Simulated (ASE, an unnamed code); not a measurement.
# How settings change the result for random rock-salt alloy of TaC and ZrC (64 atoms), part 2 of 3

Aim: see how far forces, energy and pressure of random rock-salt alloy of TaC and ZrC (64 atoms) move when the settings change, and what each change costs. A setting counts as converged where the r.m.s. difference of forces stays under 1 % of the r.m.s. force.

unnamed code; Kohn-Sham DFT, PBE, PAW (set soft_2), plane waves.

The cell: 9 Zr, 32 C and 23 Ta. The host structure and its lattice constant were typed by rule, without a check against the phase diagram. No spin–orbit coupling is included.

So far. Step 3 (Cutoff 600 eV): Forces differ from the reference by 0.40 meV/Å r.m.s., 0.090 % of their size, well within a tolerance of 1 %; the energy by -1.7 meV/atom. It took 1.8 min and 8 cycles; the reference's time can't be set against it, since the two runs asked for unlike analyses. Step 4 (Γ point alone): Forces differ from the reference by 229 meV/Å r.m.s., 52 % of their size, far over a tolerance of 1 %; the energy by -46 meV/atom and the pressure by -2.3 GPa.

## 5. Spin polarised

Spin is switched on, but no starting moments are typed.

Contents of input.yaml:

```yaml
crystal:
  lattice:
    - [9.0482, 0.0, 0.0]
    - [0.0, 9.0482, 0.0]
    - [0.0, 0.0, 9.0482]
  atoms:
    [... the 64 atom lines of step 2 ...]
kpoints:
  mp_grid: { grid: [2, 2, 2] }
hamiltonian:
  xc: pbe
scf:
  occupations: { method: fermi_dirac, width: 0.05 }
output:
  forces: true
  stress: true
  populations: true
  dos:
    method: { smearing: { sigma: 0.08 } }
    de: 0.1
    projected: { site_lists: { C: [C], Ta: [Ta], Zr: [Zr] } }
  eigenvalues: true
magnetization:
  spin_polarized: true
```

The run is started by

```
$ dft run input.yaml --threads 4 --pin off --max-ram 8192MiB --backend cpu --events-out ev --progress --plain --runs-dir out
```

Numbers of over 12 decimals in the logs are rounded to 6 here.

The program printed:

```text
band count auto-derived: 375 (N_el = 535.0; filled up to band 268; 332 by the electrons, moments and atoms)
[...]
Crystal: 64 atoms, lattice volume = 740.775 Å³
Basis set: ecut = 420 eV, 14411 PW (Γ), exchange–correlation on 128×128×128 points (8 copies of the dense FFT grid, shifted against one another)
Bands: 375, of which v1, the nominal top of the filled ones, is band 268 counted from 1 (267 counted from 0)
Symmetry: 1 space group operations
[...]
k-points: 8
[...]
SCF iter   1: F=—  HF=-274206.007742 eV  |F-HF|=—  |Δ(HF+E_count)|=         —  Δρ=5.75e-2 (↑5.75e-2 ↓5.75e-2)  dr2=2.07e2  dr2_m=0.00e0  M=0.000 μB ∫|m|=0.000 μB  β_m=0.30  ethr=3.10e-3  ⟨swp⟩=5.1  Hψ=10872  notcnv=0  defer=196
[...]
spin=Collinear: Kerker preconditioning applied to the charge; magnetization (m = ρ↑ − ρ↓) channel mixes plain (no charge-response kernel on spin).
SCF iter   2: F=—  HF=-274179.243552 eV  |F-HF|=—  |Δ(HF+E_count)|=    2.68e1  Δρ=3.27e-2 (↑3.27e-2 ↓3.27e-2)  dr2=7.85e1  dr2_m=0.00e0  M=0.000 μB ∫|m|=0.000 μB  β_m=0.49  ethr=3.10e-3  ⟨swp⟩=2.6  Hψ=4677  notcnv=0  defer=725
SCF iter   3: F=—  HF=-274167.155497 eV  |F-HF|=—  |Δ(HF+E_count)|=    1.21e1  Δρ=8.87e-3 (↑8.87e-3 ↓8.87e-3)  dr2=2.73e0  dr2_m=0.00e0  M=0.000 μB ∫|m|=0.000 μB  β_m=0.73  ethr=3.10e-3  ⟨swp⟩=3.5  Hψ=4949  notcnv=0  defer=721
[...]
SCF iter  14: F=—  HF=-274166.940242 eV  |F-HF|=—  |Δ(HF+E_count)|=   1.07e-8  Δρ=1.39e-6 (↑1.39e-6 ↓1.39e-6)  dr2=1.38e-7  dr2_m=0.00e0  M=0.000 μB ∫|m|=0.000 μB  β_m=0.88  ethr=1.87e-11  ⟨swp⟩=12.4  Hψ=15265  notcnv=0
SCF iter  15: F=-274166.940242 eV  HF=-274166.940242 eV  |F-HF|=5.53e-9  |Δ(HF+E_count)|=   2.05e-8  Δρ=4.59e-7 (↑4.59e-7 ↓4.59e-7)  dr2=8.83e-9  dr2_m=0.00e0  M=0.000 μB ∫|m|=0.000 μB  ethr=1.87e-11  ⟨swp⟩=3.0  Hψ=6213  notcnv=0
SCF 1 converged in 15 iterations: F = -274166.940242 eV  dr2 = 8.83e-9
[...]
SCF converged after 15 iterations
Magnetization: 0.0000 μB (267.5000 up, 267.5000 down)
Absolute magnetization: 0.0000 μB (∫|ρ↑−ρ↓|)
[...]
Per-site moments (μB) at R_I (Å): [(0.0, 0.925596), (0.0, 0.924070), (0.0, 0.920495), (0.0, 0.913099), (0.0, 0.913099), (0.0, 0.920761), (0.0, 0.924292), (0.0, 0.925911), [...]
Free energy (F): -274166.940242 eV
[...]
Internal energy: -274166.504614 eV  (E = F + TS)
E sigma→0 (E₀):  -274166.722428 eV
Entropy (-TS):   -0.435628 eV (-6.807 meV/atom)
Fermi energy:    18.430673 eV
[...]
Σ components = -274166.940242   (vs F -274166.940242, Δ=0.00e0)
--- Forces (eV/Å), atoms counted from 1 ---
  atom   1  Zr    -0.14566219    -0.11625681    -0.52377468
  atom   2  C      0.78173562    -0.03181305     0.04822332
  atom   3  Ta    -0.15357792    -0.05735353     0.04217483
  atom   4  C     -0.45231888     0.17238284     0.11137432
[...]
atom  64  C     -0.09917029    -0.33624625    -1.15041389
  max |Σ_I F_I| component: 5.40e-6 eV/Å
--- Stress (GPa, compression-positive) ---
        2.697514      -0.079491       0.051136
       -0.079491       2.735482       0.088067
        0.051136       0.088067       2.597426
  P = ⅓ Tr σ = 2.6768 GPa (26.768 kbar)
--- Band table (eV; the first three rows and the last of 16) ---
[...]
--- Löwdin populations: 64 sites ---
  site symbol       q [e]    m [muB]
     0     Zr     11.3395     0.0000
     1      C      4.8000     0.0000
     2     Ta     12.1104     0.0000
[...]
63      C      4.7643     0.0000
  spilling = 0.003218 (of n_electrons = 535.000000)
```

The job ended after 2.3 min (4 threads of Intel Xeon 6975P-C (Granite Rapids), shared host; peak memory 6.2 GiB; 7.3 min of CPU time).

The program notes that spin was on with no starting moments and the stability of the SCF solution was not settled.

Forces differ from the reference by 0.027 meV/Å r.m.s., 0.0061 % of their size. It took 2.3 min and 15 cycles; the reference's time can't be set against it, since the two runs asked for unlike analyses. The run ended on the unpolarised solution; from a start without moments that doesn't show that none is preferred.

The run gave:

| Property | Result |
| --- | --- |
| free energy | -274166.9402 eV |
| free energy per atom | -4283.8584 eV/atom |
| SCF cycles | 15 |
| pressure | 2.677 GPa |
| r.m.s. force component | 0.4421 eV/Å |
| longest force | 1.669 eV/Å |
| Fermi energy | 18.43 eV |
| levels partly filled by over 2 per cent | 150 |
| spilling of the projection | 0.003218 |

Length of the force by element:

| element | coordination | atoms | mean length of the force (eV/Å) | spread | least | most |
| --- | --- | --- | --- | --- | --- | --- |
| C | all | 32 | 0.825 | 0.350 | 0.25 | 1.67 |
| Ta | all | 23 | 0.513 | 0.208 | 0.144 | 0.992 |
| Zr | all | 9 | 0.675 | 0.281 | 0.332 | 1.25 |

Löwdin charges by element (they lack the spilled electrons, 0.027 e an atom on average):

| element | coordination | atoms | mean charge (e) | spread | least | most |
| --- | --- | --- | --- | --- | --- | --- |
| C | all | 32 | -0.784 | 0.0179 | -0.822 | -0.749 |
| Ta | all | 23 | 0.907 | 0.0158 | 0.872 | 0.929 |
| Zr | all | 9 | 0.663 | 0.0068 | 0.655 | 0.675 |

Charge against the make-up of the first shell:

| Zr neighbours of C | atoms | mean charge (e) |
| --- | --- | --- |
| 0 | 2 | -0.812 |
| 1 | 15 | -0.796 |
| 2 | 7 | -0.78 |
| 3 | 7 | -0.761 |
| 4 | 1 | -0.749 |

Density of states as counts of states in windows of 1 eV (from the Fermi level), total and the larger projections:

| from (eV) | to (eV) | total up | total down | Ta d | C p | Zr d | C s |
| --- | --- | --- | --- | --- | --- | --- | --- |
| -14 | -13 | 0.9 | 0.9 | 0.0 | 0.0 | 0.0 | 0.7 |
| -13 | -12 | 2.9 | 2.9 | 0.2 | 0.2 | 0.1 | 2.6 |
| -12 | -11 | 14.1 | 14.1 | 6.0 | 0.6 | 1.8 | 15.0 |
| -11 | -10 | 13.5 | 13.5 | 4.6 | 0.4 | 2.1 | 17.1 |
| -10 | -9 | 0.7 | 0.7 | 0.0 | 0.0 | 0.0 | 1.2 |
| -9 | -8 | 0.0 | 0.0 | 0.0 | 0.0 | 0.0 | 0.0 |
| -8 | -7 | 1.4 | 1.4 | 0.9 | 1.2 | 0.3 | 0.2 |
| -7 | -6 | 7.9 | 7.9 | 4.7 | 7.2 | 1.3 | 0.6 |
| -6 | -5 | 13.8 | 13.8 | 7.7 | 14.0 | 2.1 | 0.7 |
| -5 | -4 | 29.5 | 29.5 | 20.6 | 30.1 | 4.9 | 0.9 |
| -4 | -3 | 31.5 | 31.5 | 22.0 | 30.6 | 7.8 | 0.8 |
| -3 | -2 | 8.0 | 8.0 | 4.1 | 8.1 | 3.1 | 0.2 |
| -2 | -1 | 5.9 | 5.9 | 3.4 | 7.1 | 1.1 | 0.0 |
| -1 | 0 | 8.4 | 8.4 | 8.0 | 6.5 | 1.6 | 0.1 |
| 0 | 1 | 9.6 | 9.6 | 10.1 | 4.8 | 3.0 | 0.5 |
| 1 | 2 | 12.7 | 12.7 | 15.4 | 5.6 | 3.4 | 0.3 |
| 2 | 3 | 21.1 | 21.1 | 27.9 | 5.9 | 6.1 | 0.7 |
| 3 | 4 | 26.4 | 26.4 | 31.5 | 9.1 | 9.0 | 1.1 |

The curve was stored every 0.10 eV, coarse against its broadening of 0.08 eV, so these counts are rough.

The stored curve holds about 277 of the 535 electrons; the rest, give or take the few that broadening carries across the Fermi level, lie in deeper levels below its range.

The levels nearest the highest filled one (over half full), pooled over k-points and spins:

| level less the highest filled one (eV) | occupation |
| --- | --- |
| -0.0099 | 0.58 |
| -0.0099 | 0.58 |
| -5.0e-4 | 0.533 |
| -5.0e-4 | 0.533 |
| 0 | 0.531 |
| 0 | 0.531 |
| 0.0076 | 0.493 |
| 0.0076 | 0.493 |
| 0.0099 | 0.482 |
| 0.0099 | 0.482 |
| 0.0117 | 0.473 |
| 0.0117 | 0.473 |

## 6. Dispersion D3(BJ)+ATM

Semilocal functionals miss long-range dispersion, so a term for it is added. Such a term doesn't depend on the density, so the levels stay.

This step: Kohn-Sham DFT, PBE+D3(BJ) with three-body term, PAW (set soft_2), plane waves (unnamed code).

Changes to input.yaml since step 5:

```diff
@@ -11,2 +11,3 @@
   xc: pbe
+  dispersion: d3bjatm
 scf:
@@ -22,3 +23 @@
   eigenvalues: true
-magnetization:
-  spin_polarized: true
```

The program printed:

```text
[...]
Crystal: 64 atoms, lattice volume = 740.775 Å³
Basis set: ecut = 420 eV, 14411 PW (Γ), exchange–correlation on 128×128×128 points (8 copies of the dense FFT grid, shifted against one another)
Bands: 332, of which v1, the nominal top of the filled ones, is band 268 counted from 1 (267 counted from 0)
Symmetry: 1 space group operations
[...]
k-points: 8
[...]
SCF iter   1: F=—  HF=-274192.648926 eV  |F-HF|=—  |Δ(HF+E_count)|=         —  Δρ=4.58e-3  dr2=8.01e-1  ethr=1.77e-3  ⟨swp⟩=5.4  Hψ=9695  notcnv=0  defer=253
[...]
SCF iter   7: F=—  HF=-274192.579849 eV  |F-HF|=—  |Δ(HF+E_count)|=   1.86e-7  Δρ=7.01e-6  dr2=5.53e-7  ethr=1.01e-9  ⟨swp⟩=2.0  Hψ=3349  notcnv=0  defer=262
SCF iter   8: F=-274192.579849 eV  HF=-274192.579849 eV  |F-HF|=3.89e-8  |Δ(HF+E_count)|=   3.38e-8  Δρ=2.33e-6  dr2=5.85e-8  ethr=1.87e-11  ⟨swp⟩=10.6  Hψ=11105  notcnv=0
SCF 1 converged in 8 iterations: F = -274192.579849 eV  dr2 = 5.85e-8
[...]
SCF converged after 8 iterations
Free energy (F): -274192.579849 eV
[...]
Internal energy: -274192.144221 eV  (E = F + TS)
E sigma→0 (E₀):  -274192.362035 eV
Entropy (-TS):   -0.435628 eV (-6.807 meV/atom)
Fermi energy:    18.430672 eV
[...]
Σ components = -274192.579849   (vs F -274192.579849, Δ=0.00e0)
--- Forces (eV/Å), atoms counted from 1 ---
  atom   1  Zr    -0.14482328    -0.11678461    -0.52307511
  atom   2  C      0.78188625    -0.03217598     0.04823443
  atom   3  Ta    -0.15340751    -0.05645456     0.04304197
  atom   4  C     -0.45190943     0.17254878     0.11114685
[...]
atom  64  C     -0.09984221    -0.33632166    -1.15049169
  max |Σ_I F_I| component: 1.30e-5 eV/Å
--- Stress (GPa, compression-positive) ---
       -2.558157      -0.079463       0.051259
       -0.079463      -2.519830       0.088259
        0.051259       0.088259      -2.657534
  P = ⅓ Tr σ = -2.5785 GPa (-25.785 kbar)
--- Band table (eV; the first three rows and the last of 8) ---
[...]
--- Löwdin populations: 64 sites ---
  site symbol       q [e]
     0     Zr     11.3395
     1      C      4.8000
     2     Ta     12.1104
[...]
63      C      4.7643
  spilling = 0.003218 (of n_electrons = 535.000000)
```

The job ended after 64 s (4 threads; peak memory 5.1 GiB).

Forces differ from the reference by 0.49 meV/Å r.m.s., 0.11 % of their size; the pressure by -5.3 GPa.

## 7. Functional r2SCAN (500 eV)

The meta-GGA r2SCAN uses the kinetic energy density as well as the density and its gradient. Besides, the cutoff goes from 420 to 500 eV.

This step: Kohn-Sham DFT, r2SCAN, PAW (set soft_2), plane waves (unnamed code).

Changes to input.yaml since step 6:

```diff
@@ -10,4 +10,3 @@
 hamiltonian:
-  xc: pbe
-  dispersion: d3bjatm
+  xc: r2scan
 scf:
@@ -19,3 +18,3 @@
   dos:
-    method: { smearing: { sigma: 0.08 } }
+    method: { smearing: { sigma: 0.15 } }
     de: 0.1
```

The program printed:

```text
[...]
Crystal: 64 atoms, lattice volume = 740.775 Å³
Basis set: ecut = 500 eV, 18853 PW (Γ), exchange–correlation on 288×288×288 points (64 copies of the dense FFT grid, shifted against one another)
Bands: 332, of which v1, the nominal top of the filled ones, is band 268 counted from 1 (267 counted from 0)
Symmetry: 1 space group operations
[...]
k-points: 8
[...]
SCF iter   1: F=—  HF=-274573.553868 eV  |F-HF|=—  |Δ(HF+E_count)|=         —  Δρ=9.32e-3  dr2=1.32e0  dr2_τ=4.76e0  ethr=1.77e-3  ⟨swp⟩=6.0  Hψ=9678  notcnv=0  defer=254
[...]
SCF iter   8: F=—  HF=-274575.069174 eV  |F-HF|=—  |Δ(HF+E_count)|=   2.45e-6  Δρ=1.12e-5  dr2=1.21e-6  dr2_τ=7.97e-8  ethr=2.91e-9  ⟨swp⟩=2.0  Hψ=3416  notcnv=0  defer=370
SCF iter   9: F=-274575.069174 eV  HF=-274575.069174 eV  |F-HF|=1.69e-8  |Δ(HF+E_count)|=   2.36e-7  Δρ=2.40e-6  dr2=6.63e-8  dr2_τ=1.00e-8  ethr=1.87e-11  ⟨swp⟩=10.0  Hψ=13624  notcnv=0
SCF 1 converged in 9 iterations: F = -274575.069174 eV  dr2 = 6.63e-8
[...]
SCF converged after 9 iterations
Free energy (F): -274575.069174 eV
[...]
Internal energy: -274574.694808 eV  (E = F + TS)
E sigma→0 (E₀):  -274574.881991 eV
Entropy (-TS):   -0.374366 eV (-5.849 meV/atom)
Fermi energy:    18.506682 eV
[...]
Σ components = -274575.069174   (vs F -274575.069174, Δ=0.00e0)
--- Forces (eV/Å), atoms counted from 1 ---
  atom   1  Zr    -0.16833600    -0.12066060    -0.51330238
  atom   2  C      0.82940695    -0.03767505     0.07097930
  atom   3  Ta    -0.15472499    -0.05351181     0.11233303
  atom   4  C     -0.50461198     0.16133965     0.10109137
[...]
atom  64  C     -0.09037906    -0.32817146    -1.21607911
  max |Σ_I F_I| component: 4.66e-5 eV/Å
--- Stress (GPa, compression-positive) ---
        0.949989      -0.097391       0.020580
       -0.097391       1.029064       0.111115
        0.020580       0.111115       0.827833
  P = ⅓ Tr σ = 0.9356 GPa (9.356 kbar)
--- Band table (eV; the first three rows and the last of 8) ---
[...]
--- Löwdin populations: 64 sites ---
  site symbol       q [e]
     0     Zr     11.2697
     1      C      4.8476
     2     Ta     12.0689
[...]
63      C      4.8173
  spilling = 0.003380 (of n_electrons = 535.000000)
```

The job ended after 2 min (4 threads; peak memory 7.2 GiB; 6.3 min of CPU time).

Forces differ from the reference by 41 meV/Å r.m.s., 9.3 % of their size; the pressure by -1.7 GPa. It took 2 min and 9 cycles; the reference's time can't be set against it, since the two runs asked for unlike analyses.

## 8. Cutoff 200 eV

The basis is cut, and this run measures the price in accuracy. It goes from 420 to 200 eV.

This step: Kohn-Sham DFT, PBE, PAW (set soft_2), plane waves (unnamed code).

Changes to input.yaml since step 7:

```diff
@@ -10,3 +10,3 @@
 hamiltonian:
-  xc: r2scan
+  xc: pbe
 scf:
@@ -16,3 +16,3 @@
   stress: true
-  populations: true
+  populations: intrinsic
   dos:
@@ -22 +22,3 @@
   eigenvalues: true
+basis:
+  ecutwfc: "200 eV"
```

The program printed:

```text
Warning: basis.ecutwfc = 200 eV is below the records' recommended 420 eV, and the density's cutoff is lower with it unless basis.ecutrho_ratio is high enough to keep the records' density cutoff: compare with a run at a higher cutoff
[...]
Crystal: 64 atoms, lattice volume = 740.775 Å³
Basis set: ecut = 200 eV, 4729 PW (Γ), exchange–correlation on 90×90×90 points (8 copies of the dense FFT grid, shifted against one another)
Bands: 332, of which v1, the nominal top of the filled ones, is band 268 counted from 1 (267 counted from 0)
Symmetry: 1 space group operations
[...]
k-points: 8
[...]
SCF iter   1: F=—  HF=-274088.406242 eV  |F-HF|=—  |Δ(HF+E_count)|=         —  Δρ=4.68e-2  dr2=9.15e0  ethr=1.77e-3  ⟨swp⟩=4.0  Hψ=9465  notcnv=0  defer=128
[...]
SCF iter  10: F=-274086.198498 eV  HF=-274086.198498 eV  |F-HF|=4.71e-9  |Δ(HF+E_count)|=   8.09e-8  Δρ=1.02e-6  dr2=8.93e-9  ethr=1.87e-11  ⟨swp⟩=8.2  Hψ=8799  notcnv=0
SCF 1 converged in 10 iterations: F = -274086.198498 eV  dr2 = 8.93e-9
[...]
SCF converged after 10 iterations
Free energy (F): -274086.198498 eV
[...]
Internal energy: -274085.780342 eV  (E = F + TS)
E sigma→0 (E₀):  -274085.989420 eV
Entropy (-TS):   -0.418156 eV (-6.534 meV/atom)
Fermi energy:    18.562786 eV
[...]
--- Forces (eV/Å), atoms counted from 1 ---
  atom   1  Zr    -0.13979759    -0.14162860    -0.63141172
  atom   2  C      0.76915916    -0.01867351     0.05215579
  atom   3  Ta    -0.19608240    -0.07612319     0.01585961
  atom   4  C     -0.42326073     0.19938892     0.07656410
  atom   5  Ta     0.38809406    -0.60168855     0.44629144
  atom   6  C     -0.19846291    -0.01391905     0.45326133
  atom   7  Ta     0.12351568    -0.00694275    -0.40119172
  atom   8  C     -0.05772127     0.05407139    -0.23238841
  atom   9  Ta    -0.53521546     0.18653800    -0.49348017
  atom  10  C     -0.01292195     0.31304407    -0.02875333
  atom  11  Ta    -0.29973353     0.18786311    -0.37605414
  atom  12  C      0.00444756    -0.51143077     0.19644531
  atom  13  Ta     0.03875692     0.01837014     0.63046799
  atom  14  C     -0.20633931     0.77827550    -0.54752570
[...]
atom  63  Zr     0.32438991     0.68137329    -1.15857877
  atom  64  C     -0.11552510    -0.38247994    -1.11447815
  max |Σ_I F_I| component: 6.29e-4 eV/Å
--- Stress (GPa, compression-positive) ---
       -0.018459      -0.058670       0.114290
       -0.058670      -0.164459       0.164799
        0.114290       0.164799      -0.216065
  P = ⅓ Tr σ = -0.1330 GPa (-1.330 kbar)
--- Band table (eV; the first three rows and the last of 8) ---
[...]
--- intrinsic populations: 64 sites ---
  site symbol       q [e]
     0     Zr     11.3999
     1      C      4.8038
     2     Ta     12.1577
[...]
63      C      4.7625
  spilling = 0.000000 (of n_electrons = 535.000000)
```

Run time: 26 s. Hardware: 4 threads; peak memory 2.2 GiB.

The program notes that the cutoff lies under the one recommended for these potentials.

Forces differ from the reference by 46 meV/Å r.m.s., 10 % of their size, far over a tolerance of 1 %; the energy by +1262 meV/atom and the pressure by -2.8 GPa. The setting is coarser than the default on purpose.

## 9. All settings compared

Differences are against the plane-wave reference (Kohn-Sham DFT, PBE, PAW (set soft_2), plane waves), whose r.m.s. force component is 0.442 eV/Å. Energies are set beside the reference only for runs with its functional, potentials and electron count. The program adds a Pulay correction for the finite basis to its stress, so pressure follows the cutoff otherwise than in a code without one. Times are for 4 threads of Intel Xeon 6975P-C (Granite Rapids), shared host. The reference's time includes ELF and grids, which some other runs skip.

| run | Δ force, r.m.s. (meV/Å) | share of r.m.s. force (%) | Δ energy (meV/atom) | Δ pressure (GPa) | cycles | time | host memory (GiB) |
| --- | --- | --- | --- | --- | --- | --- | --- |
| reference | - | - | - | - | 8 | 71 s | 5.1 |
| cutoff 600 eV | 0.397 | 0.0897 | -1.66 | -0.0149 | 8 | 1.8 min | 5.5 |
| Γ point alone | 229 | 51.9 | -46.0 | -2.29 | 8 | 7.8 s | 1.1 |
| spin polarised § | 0.027 | 0.0061 | 0 | 1.0e-4 | 15 | 2.3 min | 6.2 |
| dispersion D3(BJ)+ATM | 0.495 | 0.112 | - | -5.26 | 8 | 64 s | 5.1 |
| functional r2SCAN (500 eV) | 40.9 | 9.25 | - | -1.74 | 9 | 2 min | 7.2 |
| cutoff 200 eV | 45.7 | 10.3 | 1262 | -2.81 | 10 | 26 s | 2.2 |

§ No starting moments were typed, so this run doesn't test for magnetism.

[end of part 2 of 3]

[Logs are printed without paths, hosts, clocks, repeated set-up lines and the standing remarks that a program may print on its own settings, such as how far it seeks lower states.]

[Hosts, paths, dates, database ids (printed as entryN), source tags and the programs' standing remarks are cut or masked in the printed files.]
